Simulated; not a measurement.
Computed results, one entry a study.

### Rock-salt TiC, an end member of the NbC–TiC series (64 atoms): support functions against a reference

The cell holds 64 atoms: 32 Ti and 32 C. Its edges and angles: a = 8.656 Å, b = 8.656 Å, c = 8.656 Å, α = 90.0°, β = 90.0°, γ = 90.0°. It derives from TiC. rock-salt NbC, 2 x 2 x 2 conventional cells, 32 of 32 Nb sites given to Ti at random (x = 1.000), lattice by Vegard's rule (a = 4.328 A); not relaxed, displaced by a Gaussian of 0.02 A.

| Item | Value |
| --- | --- |
| method | Kohn-Sham DFT, PBE, PAW (set soft_2), plane waves (and 2 further levels or steps) |
| program | unnamed code |
| settings of one run | cutoff 420 eV, 2×2×2 k-mesh, Fermi-Dirac occupations, smearing width 0.05 eV |
| cost | 6 runs, 5 min in all on 8 threads of Arm Neoverse V2, shared host (the runs of this entry) |
| notes | Levels near the Fermi energy are neither full nor empty under the smearing, so no gap is quoted. The geometry was built by rule, was displaced at random and isn’t relaxed at this level: its force components are 0.34 eV/Å r.m.s. |
| free energy per atom | -1376.1375 eV/atom |
| density | 4.906 g/cm³ |
| pressure | 1.049 GPa |
| r.m.s. force component | 0.3436 eV/Å |
| wall time of the 5 DFT runs | 5 min |

Against plane waves at 420 eV, the forces differ by 0.27 meV/Å (0.077 %) with support functions medium, and by 0.21 meV/Å in the closest run (support functions medium, radius 3.56 Å). At 64 atoms the fastest of the runs at a preset level, support functions low, takes roughly 1.9 times the time of plane waves (whose run also made extra analyses, so the like-for-like ratio is larger), in 9 SCF cycles against 6.

[Hosts, paths, dates, database ids (printed as entryN), source tags and the programs' standing remarks are cut or masked in the printed files.]
